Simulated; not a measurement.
**WGe2P4 bilayer (AB) in a perpendicular field**

What dipole does a perpendicular field induce in the WGe2P4 bilayer (AB), and does the gap follow? A positive field points along +c.

Method: plane-wave DFT, PBE-D4, built-in PAW.

## Step 1: The structure

The cell holds 14 atoms: 8 P, 4 Ge and 2 W. Its edges and angles: a = 3.580 Å, b = 3.580 Å, c = 72.396 Å, α = 90.0°, β = 90.0°, γ = 120.0°. Regions: layer 1: WGe2P4, 7 atoms (4 P, 2 Ge and 1 W); layer 2: WGe2P4, 7 atoms (4 P, 2 Ge and 1 W). Vacuum lies along c.

## Step 2: Relaxing the slab

The starting cell is a guess, so the in-plane lattice and the atoms are relaxed first, with the slab cut off from its images along the normal.

Contents of input.yaml:

```yaml
crystal:
  lattice:
    - [3.58, 0.0, 0.0]
    - [-1.79, 3.1003709455, 0.0]
    - [0.0, 0.0, 72.3964326008]
  atoms:
    - { symbol: P, position: [0.0, 0.0, 0.3570617926] }
    - { symbol: Ge, position: [0.3333333333, 0.6666666667, 0.367470721] }
    - { symbol: P, position: [0.3333333333, 0.6666666667, 0.3978589587] }
    - { symbol: W, position: [0.0, 0.0, 0.417480628] }
    - { symbol: P, position: [0.3333333333, 0.6666666667, 0.4371022974] }
    - { symbol: Ge, position: [0.3333333333, 0.6666666667, 0.4674905351] }
    - { symbol: P, position: [0.0, 0.0, 0.4778994635] }
    - { symbol: P, position: [0.3333333333, 0.6666666667, 0.5221005365] }
    - { symbol: Ge, position: [0.6666666667, 0.3333333333, 0.5325094649] }
    - { symbol: P, position: [0.6666666667, 0.3333333333, 0.5628977026] }
    - { symbol: W, position: [0.3333333333, 0.6666666667, 0.582519372] }
    - { symbol: P, position: [0.6666666667, 0.3333333333, 0.6021410413] }
    - { symbol: Ge, position: [0.6666666667, 0.3333333333, 0.632529279] }
    - { symbol: P, position: [0.3333333333, 0.6666666667, 0.6429382074] }
  periodic: [true, true, false]
kpoints:
  mp_grid: { grid: [12, 12, 1] }
hamiltonian:
  xc: pbe
  dispersion: d4
scf:
  occupations: { method: fermi_dirac, width: 0.05 }
  convergence: { dr2_threshold: 1.0e-09 }
relax:
  f_tol: 0.004
  max_steps: 90
  cell: {}
output:
  write_potential: true
  write_density: true
  volumetric_format: npy
```

Launch:

```bash
$ dft run input.yaml --threads 4 --pin off --max-ram 12288MiB --backend cpu --events-out ev --progress --plain --runs-dir out
```

Numbers of over 12 decimals in the logs are rounded to 6 here.

The log of the run:

```text
Warning: relax.cell: scf.convergence.dr2_threshold = 1e-9 eV is looser than the 1.48577218065e-10 eV advised for a relaxation that steers and ends on the stress (1e-10 eV for each atom of the cell: 14, times the square of relax.cell.stress_2d_tol = 0.05 N/m over 30.7 Å (the atoms' height at the walk's start and 5 Å past either face), 1.629e-2 GPa, over a crystal's default 0.05). What an SCF threshold leaves in a stress goes as its square root, and in the free energy as the threshold itself, and one threshold admits the most on a small cell: [figures from the program's tests cut] Set scf.convergence.dr2_threshold to 1.48577218065e-10 eV or tighter. [rest of the remark cut]
Engine: dft, x86_64-unknown-linux-gnu
Pseudopotentials: kind: paw
Pseudopotential: P, paw, valence charge 5, recommended cutoff 420 eV (normal), P.paw
Pseudopotential: Ge, paw, valence charge 14, recommended cutoff 420 eV (normal), Ge.paw
Pseudopotential: W, paw, valence charge 14, recommended cutoff 420 eV (normal), W.paw
Functional definition: PBE
  parameter kappa = 0.804
  parameter beta = 0.066725
  exchange = pbe_x(kappa = kappa, mu = beta*pi^2/3)
  correlation = pbe_c(beta = beta)
Crystal: 14 atoms, lattice volume = 803.552 Å³
Basis set: ecut = 420 eV, 15439 PW (Γ), exchange–correlation on 48×48×972 points (8 copies of the dense FFT grid, shifted against one another)
Bands: 76, of which v1, the nominal top of the filled ones, is band 62 counted from 1 (61 counted from 0)
Symmetry: 6 space group operations
Space group: P3m1 (ITA 156), of the structure as read, at distance tolerance 9.3e-5 Å
k-points: 19 of 144 (time reversal used)
Non-local potential: P, projectors of the file, l = 0: 2, l = 1: 2, l = 2: 2
Non-local potential: Ge, projectors of the file, l = 0: 2, l = 1: 2, l = 2: 3, l = 3: 1
Non-local potential: W, projectors of the file, l = 0: 3, l = 1: 2, l = 2: 2, l = 3: 1
PAW form: soft (Blöchl's): semilocal exchange-correlation on the pseudo side does not see the compensation charge
PAW one-centre angular grid: P, 110 points (default); XC on 64 Gauss nodes
PAW one-centre angular grid: Ge, 590 points (default); XC on 64 Gauss nodes
PAW one-centre angular grid: W, 590 points (default); XC on 64 Gauss nodes
Initial density: superposition of atomic densities (neutral atoms: chi_scale 0, normalization atom), corrected by the library's trained network
Initial wavefunctions: pseudopotential atomic-orbital guess
Functional: x = pbe(κ = 0.804, μ = 0.219515), c = pbe(β = 0.066725)
SCF iter   1: F=—  HF=-43999.710370 eV  |F-HF|=—  |Δ(HF+E_count)|=         —  Δρ=4.02e-3  dr2=1.62e0  ethr=1.77e-3  ⟨swp⟩=12.3  Hψ=9194  notcnv=0  defer=17
preconditioner: auto → LDOS  [metal: Δε(μ)=0.026 eV  Ē_g=8.233 eV  σ=0.050 eV  W_gap=0.13  n_scr=46 (ndim 8)  ℏωp=10.8 eV  f_vac=0.662  D(μ)=0.76/eV (n_scr^D=8)  β→1.0]
SCF iter   2: F=—  HF=-44005.612649 eV  |F-HF|=—  |Δ(HF+E_count)|=    5.90e0  Δρ=2.82e-2  dr2=2.04e2  ethr=1.31e-3  ⟨swp⟩=8.3  Hψ=3917  notcnv=0  defer=77  recentre
SCF iter   3: F=—  HF=-43999.633989 eV  |F-HF|=—  |Δ(HF+E_count)|=    5.98e0  Δρ=2.81e-3  dr2=8.80e-1  ethr=1.31e-3  ⟨swp⟩=6.1  Hψ=3356  notcnv=0  defer=84
SCF iter   4: F=—  HF=-43999.562109 eV  |F-HF|=—  |Δ(HF+E_count)|=   7.19e-2  Δρ=1.50e-3  dr2=1.88e-1  ethr=7.10e-4  ⟨swp⟩=3.9  Hψ=2272  notcnv=0  defer=74
SCF iter   5: F=—  HF=-43999.542557 eV  |F-HF|=—  |Δ(HF+E_count)|=   1.96e-2  Δρ=6.69e-4  dr2=1.89e-2  ethr=1.51e-4  ⟨swp⟩=3.8  Hψ=2580  notcnv=0  defer=74
SCF iter   6: F=—  HF=-43999.540235 eV  |F-HF|=—  |Δ(HF+E_count)|=   2.32e-3  Δρ=3.90e-4  dr2=1.96e-3  ethr=1.52e-5  ⟨swp⟩=2.9  Hψ=2131  notcnv=0  defer=74
SCF iter   7: F=—  HF=-43999.540393 eV  |F-HF|=—  |Δ(HF+E_count)|=   1.58e-4  Δρ=2.15e-4  dr2=1.55e-3  ethr=1.58e-6  ⟨swp⟩=2.9  Hψ=2838  notcnv=0  defer=74
SCF iter   8: F=—  HF=-43999.540203 eV  |F-HF|=—  |Δ(HF+E_count)|=   1.90e-4  Δρ=8.00e-5  dr2=2.92e-4  ethr=1.25e-6  ⟨swp⟩=2.4  Hψ=1941  notcnv=0  defer=74
SCF iter   9: F=—  HF=-43999.540179 eV  |F-HF|=—  |Δ(HF+E_count)|=   2.41e-5  Δρ=4.32e-5  dr2=1.08e-4  ethr=2.36e-7  ⟨swp⟩=3.1  Hψ=2474  notcnv=0  defer=74
SCF iter  10: F=—  HF=-43999.540189 eV  |F-HF|=—  |Δ(HF+E_count)|=   1.00e-5  Δρ=3.22e-5  dr2=6.72e-5  ethr=8.68e-8  ⟨swp⟩=2.7  Hψ=2053  notcnv=0  defer=74
SCF iter  11: F=—  HF=-43999.540061 eV  |F-HF|=—  |Δ(HF+E_count)|=   1.28e-4  Δρ=1.02e-5  dr2=1.29e-6  ethr=5.42e-8  ⟨swp⟩=2.5  Hψ=1902  notcnv=0  defer=74
SCF iter  12: F=—  HF=-43999.540439 eV  |F-HF|=—  |Δ(HF+E_count)|=   3.78e-4  Δρ=5.49e-6  dr2=4.77e-7  ethr=1.04e-9  ⟨swp⟩=3.1  Hψ=2878  notcnv=0  defer=74
SCF iter  13: F=—  HF=-43999.540439 eV  |F-HF|=—  |Δ(HF+E_count)|=   1.70e-7  Δρ=3.30e-6  dr2=3.85e-7  ethr=3.84e-10  ⟨swp⟩=3.2  Hψ=2597  notcnv=0  defer=74
SCF iter  14: F=—  HF=-43999.540439 eV  |F-HF|=—  |Δ(HF+E_count)|=   4.38e-8  Δρ=1.18e-6  dr2=1.05e-8  ethr=3.11e-10  ⟨swp⟩=2.4  Hψ=2000  notcnv=0  defer=74
SCF iter  15: F=—  HF=-43999.540439 eV  |F-HF|=—  |Δ(HF+E_count)|=   1.55e-8  Δρ=6.26e-7  dr2=4.96e-9  ethr=8.45e-12  ⟨swp⟩=3.3  Hψ=3196  notcnv=0  defer=74
SCF iter  16: F=-43999.540439 eV  HF=-43999.540439 eV  |F-HF|=3.16e-9  |Δ(HF+E_count)|=   4.02e-9  Δρ=2.27e-7  dr2=5.38e-10  ethr=1.00e-12  ⟨swp⟩=10.8  Hψ=12632  notcnv=0
SCF 1 converged in 16 iterations: F = -43999.540439 eV  dr2 = 5.38e-10
  greatest PAW one-centre occupation: 1.000 electrons in one spin orbital (limit 2), on the W atom at site 10 (counted from 0), in its partial waves of l = 0
relax step   1: F+E_penalty+E_count = -43999.54043892 eV  Δ(F+E_penalty+E_count) = +0.000e0 eV  max|allowed force component| = 3.104e0 eV/Å  Δτ_max = 0.0000 Å  P = +3.503 N/m  Ω = 803.552 Å³  fix = [c, alpha, beta]  reactions: c +0.000 N/m  (16 SCF iters, accepted)
Crystal: 14 atoms, lattice volume = 789.321 Å³
Basis set: ecut = 420 eV, 15247 PW (Γ), exchange–correlation on 48×48×972 points (8 copies of the dense FFT grid, shifted against one another)
Initial density: handed on by an earlier stage of this run
Initial wavefunctions: those handed on with the density
iter 1 solved again at ethr=3.97e-4 eV; its pass at ethr=3.10e-3 eV (dr2=4.92e-1 eV) is discarded
SCF iter   1: F=—  HF=-44001.926470 eV  |F-HF|=—  |Δ(HF+E_count)|=         —  Δρ=6.10e-3  dr2=4.82e-1  ethr=3.97e-4  ⟨swp⟩=3.7  Hψ=10197  notcnv=0  defer=3
preconditioner: auto → LDOS  [insulator: Δε(μ)=0.185 eV  Ē_g=8.242 eV  σ=0.050 eV  W_gap=0.72  n_scr=46 (ndim 8)  ℏωp=10.9 eV  f_vac=0.657  D(μ)=0.91/eV (n_scr^D=10)  ε∞_Penn≈2.7  β→1.0]
[...]
relax step   5: F+E_penalty+E_count = -44002.32069922 eV  Δ(F+E_penalty+E_count) = -1.623e-2 eV  max|allowed force component| = 4.271e-2 eV/Å  Δτ_max = 0.1247 Å  P = +0.105 N/m  Ω = 766.259 Å³  energy of the carried Pulay correction = +2.595e-3 eV  fix = [c, alpha, beta]  reactions: c +0.000 N/m  (17 SCF iters, accepted)
[...]
relax step   6: F+E_penalty+E_count = -44002.32164004 eV  Δ(F+E_penalty+E_count) = -9.408e-4 eV  max|allowed force component| = 1.110e-2 eV/Å  Δτ_max = 0.0273 Å  P = +0.036 N/m  Ω = 766.419 Å³  energy of the carried Pulay correction = +2.583e-3 eV  fix = [c, alpha, beta]  reactions: c +0.000 N/m  (14 SCF iters, accepted)
[...]
relax step   7: F+E_penalty+E_count = -44002.32168258 eV  Δ(F+E_penalty+E_count) = -4.254e-5 eV  max|allowed force component| = 6.373e-3 eV/Å  Δτ_max = 0.0085 Å  P = -0.006 N/m  Ω = 766.502 Å³  energy of the carried Pulay correction = +2.577e-3 eV  fix = [c, alpha, beta]  reactions: c -0.000 N/m  (11 SCF iters, accepted)
[...]
relax step   8: F+E_penalty+E_count = -44002.32169099 eV  Δ(F+E_penalty+E_count) = -8.409e-6 eV  max|allowed force component| = 9.342e-4 eV/Å  Δτ_max = 0.0012 Å  P = +0.001 N/m  Ω = 766.485 Å³  energy of the carried Pulay correction = +2.578e-3 eV  fix = [c, alpha, beta]  reactions: c +0.000 N/m  (8 SCF iters, accepted)
Initial wavefunctions: pseudopotential atomic-orbital guess (no wavefunctions were taken with the density)
iter 1 solved again at ethr=4.47e-7 eV; its pass at ethr=3.10e-3 eV (dr2=5.54e-4 eV) is discarded
SCF iter   1: F=—  HF=-44002.319305 eV  |F-HF|=—  |Δ(HF+E_count)|=         —  Δρ=3.19e-5  dr2=1.13e-6  ethr=4.47e-7  ⟨swp⟩=6.0  Hψ=15902  notcnv=0
SCF iter   2: F=—  HF=-44002.319609 eV  |F-HF|=—  |Δ(HF+E_count)|=   3.05e-4  Δρ=7.76e-6  dr2=3.27e-7  ethr=9.12e-10  ⟨swp⟩=4.7  Hψ=4519  notcnv=0
SCF iter   3: F=—  HF=-44002.319609 eV  |F-HF|=—  |Δ(HF+E_count)|=   2.19e-7  Δρ=4.38e-6  dr2=8.06e-7  ethr=2.63e-10  ⟨swp⟩=3.1  Hψ=3081  notcnv=0
SCF iter   4: F=—  HF=-44002.319609 eV  |F-HF|=—  |Δ(HF+E_count)|=   1.03e-7  Δρ=2.56e-6  dr2=2.95e-7  ethr=2.63e-10  ⟨swp⟩=3.3  Hψ=2920  notcnv=0
SCF iter   5: F=—  HF=-44002.319609 eV  |F-HF|=—  |Δ(HF+E_count)|=   4.85e-8  Δρ=9.57e-7  dr2=2.90e-8  ethr=2.38e-10  ⟨swp⟩=3.2  Hψ=2524  notcnv=0
SCF iter   6: F=—  HF=-44002.319609 eV  |F-HF|=—  |Δ(HF+E_count)|=   5.80e-9  Δρ=2.94e-7  dr2=3.55e-9  ethr=2.34e-11  ⟨swp⟩=2.5  Hψ=2600  notcnv=0
SCF iter   7: F=-44002.319609 eV  HF=-44002.319609 eV  |F-HF|=7.06e-10  |Δ(HF+E_count)|=   1.24e-9  Δρ=1.33e-7  dr2=4.87e-10  ethr=1.00e-12  ⟨swp⟩=14.5  Hψ=13638  notcnv=0
SCF 9 converged in 7 iterations: F = -44002.319609 eV  dr2 = 4.87e-10
relax step   9: F+E_penalty+E_count = -44002.31960911 eV  Δ(F+E_penalty+E_count) = +2.082e-3 eV  max|allowed force component| = 9.959e-4 eV/Å  Δτ_max = 0.0000 Å  P = -0.021 N/m  Ω = 766.485 Å³  fix = [c, alpha, beta]  reactions: c -0.000 N/m  stress off target by 2.11e-2 N/m on what of the cell is left free  SCF on the basis re-selected at this cell (its energy is not comparable with the rows above)  (7 SCF iters)
basis re-selected at this cell: Δ(F+E_penalty+E_count) = +2.082e-3 eV, ΔP = -0.022 N/m vs the last step (what re-selecting the basis moved, of the pressure what is left beyond the Pulay correction that the steps carried, after the strain that the cell walked since its last selection, with what the two solves' SCF thresholds leave and, on support functions, any second-order correction that the steps lacked; it is no m [...]
WARN: The output density's exchange-correlation potential varies sharply where the density is thin. Do not read a vacuum level from v_tot or v_xc, or from such a field of the output density. On a cell that repeats whose density bears no net charge and no dipole along the vacuum's axis use v_es (v_loc + v_h of the components); under efield.dipole_correction with no amplitude use v_es + v_field, which holds any externa [...]
SCF converged after 7 iterations
Free energy (F): -44002.319609 eV
Harris-Foulkes:  -44002.319609 eV  (|F-HF|=7.06e-10)
Internal energy: -44002.318503 eV  (E = F + TS)
E sigma→0 (E₀):  -44002.319056 eV
Entropy (-TS):   -0.001107 eV (-0.079 meV/atom)
Fermi energy:    -4.847444 eV
--- Per-component energies (eV) ---
  E_band       = -2754.218251
  E_kinetic    = 1914.708163
  E_local      = -1322778.024484  (includes V_loc(G=0)·N_el)
  E_nonlocal   = 1952.778502
  E_hartree    = 659475.249838
  E_xc         = -1330.078516
  E_vxc        = -1224.921905  (∫ρ·V_xc dr)
  E_paw        = -29763.734852  (= ΣΔE_a)
  E_vpaw       = -1569.246278  (= ΣTr[D̂ρ^β])
  E_aug_tail   = 0.001126  (compensation charges beyond the density's cutoff)
  E_ewald      = 646532.344241
  E_disp       = -5.562521  (pairwise vdW)
  E_smearing   = -0.001107  (= −TS)
  E_closure    = 0.000000  (closes the sum)
  Σ components = -44002.319609   (vs F -44002.319609, Δ=0.00e0)
--- Forces (eV/Å), atoms counted from 1 ---
  atom   1  P      0.00000000    -0.00000000     0.00005917
  atom   2  Ge    -0.00000000    -0.00000000     0.00004029
  atom   3  P      0.00000000    -0.00000000    -0.00036420
  atom   4  W     -0.00000000    -0.00000000    -0.00011498
  atom   5  P      0.00000000    -0.00000000     0.00064665
  atom   6  Ge     0.00000000    -0.00000000    -0.00099566
  atom   7  P      0.00000000    -0.00000000     0.00069324
  atom   8  P      0.00000000    -0.00000000     0.00035555
  atom   9  Ge    -0.00000000     0.00000000    -0.00009900
  atom  10  P      0.00000000    -0.00000000    -0.00096544
  atom  11  W      0.00000000    -0.00000000     0.00046855
  atom  12  P      0.00000000    -0.00000000     0.00039650
  atom  13  Ge    -0.00000000    -0.00000000    -0.00005945
  atom  14  P      0.00000000    -0.00000000    -0.00005834
  max |Σ_I F_I| component: 2.88e-6 eV/Å
--- 2D stress c σ (N/m, compression-positive) ---
       -0.021075      -0.000000      -0.000000
       -0.000000      -0.021075      -0.000000
       -0.000000      -0.000000      -0.000000
  P = ½ c Tr σ = -0.0211 N/m
--- Band table (eV; the first three rows and the last of 19) ---
  k-point 0: bands = [... 58 lower, -5.6648, -5.6648, -5.5721, -4.9558, -2.5218, -2.5218, -2.4550, -2.4550, ... 10 higher]
  k-point 1: bands = [... 58 lower, -5.9043, -5.8625, -5.5257, -5.0624, -2.7496, -2.6868, -2.5846, -2.4379, ... 10 higher]
  k-point 2: bands = [... 58 lower, -6.3041, -6.0184, -5.6822, -5.4442, -3.2327, -3.0976, -3.0409, -2.7613, ... 10 higher]
  k-point 18: bands = [... 58 lower, -6.4702, -6.4094, -5.4104, -5.3386, -4.7114, -4.6539, -4.1643, -4.0474, ... 10 higher]
  the weakly bound empty levels are not read free of the cell's end (no_gap_told)
--- Relaxed structure (8 steps of the walk, 8 accepted, 1 SCFs on fresh bases) ---
  F+E_penalty+E_count = -44002.31960911 eV   max|allowed force component| = 9.959e-4 eV/Å   (the final SCF, on the basis selected at the relaxed cell)
  cell:  # Å, volume = 766.4846 Å³
    - [3.496454, 0, 0]
    - [-1.748227, 3.028018, 0]
    - [0, 0, 72.3964326008]
  atoms:
    - { symbol: P, position: [3.7919096049512484e-17, -9.505482580071987e-18, 0.346936] }
    - { symbol: Ge, position: [0.333333, 0.666667, 0.362249] }
    - { symbol: P, position: [0.333333, 0.666667, 0.394279] }
    - { symbol: W, position: [4.059822233181413e-17, -4.147230015468693e-18, 0.413555] }
    - { symbol: P, position: [0.333333, 0.666667, 0.432837] }
    - { symbol: Ge, position: [0.333333, 0.666667, 0.464853] }
    - { symbol: P, position: [4.328076949760687e-17, 1.2178643161167883e-18, 0.480183] }
    - { symbol: P, position: [0.333333, 0.666667, 0.519854] }
    - { symbol: Ge, position: [0.666667, 0.333333, 0.535136] }
    - { symbol: P, position: [0.666667, 0.333333, 0.567165] }
    - { symbol: W, position: [0.333333, 0.666667, 0.586438] }
    - { symbol: P, position: [0.666667, 0.333333, 0.605714] }
    - { symbol: Ge, position: [0.666667, 0.333333, 0.637744] }
    - { symbol: P, position: [0.333333, 0.666667, 0.653058] }
```

Run time: 7.7 min. Hardware: 4 threads of Intel Xeon Platinum 8488C (Sapphire Rapids), shared host; peak memory 2.1 GiB.

Relaxation path:

```
step  energy less that of the first step (eV)  largest force component (eV/Å)  volume (Å³)
   1                                   0.0000                          3.1037       803.55
   2                                  -2.2709                          1.1585       789.32
   3                                  -2.6849                          0.3158       772.54
   4                                  -2.7640                          0.0979       769.89
   5                                  -2.7803                          0.0427       766.26
   6                                  -2.7812                          0.0111       766.42
   7                                  -2.7812                          0.0064       766.50
   8                                  -2.7813                          0.0009       766.48
  9*                                  -2.7792                          0.0010       766.48
```

Relaxation steps marked * repeat the geometry before them on a plane-wave basis chosen anew for their cell, so energy and pressure can jump there.

The run keeps the 6 symmetry operations that it works with, so distortions that break them were not tested.

```
cell as run  before  after  change
      a (Å)   3.580  3.496  -2.3 %
      b (Å)   3.580  3.496  -2.3 %
```

The atoms that moved most (Å, along periodic axes as changes of fractional coordinates times the final cell, across vacuum about the mean position):

```
atom     dx     dy      dz  length
  P1  0.000  0.000  -0.733   0.733
 P14  0.000  0.000   0.733   0.733
 Ge2  0.000  0.000  -0.378   0.378
Ge13  0.000  0.000   0.378   0.378
 P10  0.000  0.000   0.309   0.309
  P5  0.000  0.000  -0.309   0.309
  W4  0.000  0.000  -0.284   0.284
 W11  0.000  0.000   0.284   0.284
```

Numbers from this step:

```
energy at zero smearing : -44002.3191 eV
```

The lattice constant a goes from 3.580 to 3.496 Å.

(Part 1 of 3 ends here.)

[Logs are printed without paths, hosts, clocks, repeated set-up lines and the standing remarks that a program may print on its own settings, such as how far it seeks lower states.]

[Hosts, paths, dates, database ids (printed as entryN), source tags and the programs' standing remarks are cut or masked in the printed files.]

[Maps of the electrostatic potential energy from the program leave out the sawtooth potential of an applied field or a dipole correction, so their vacuum need not be flat; planar profiles and work functions include it.]
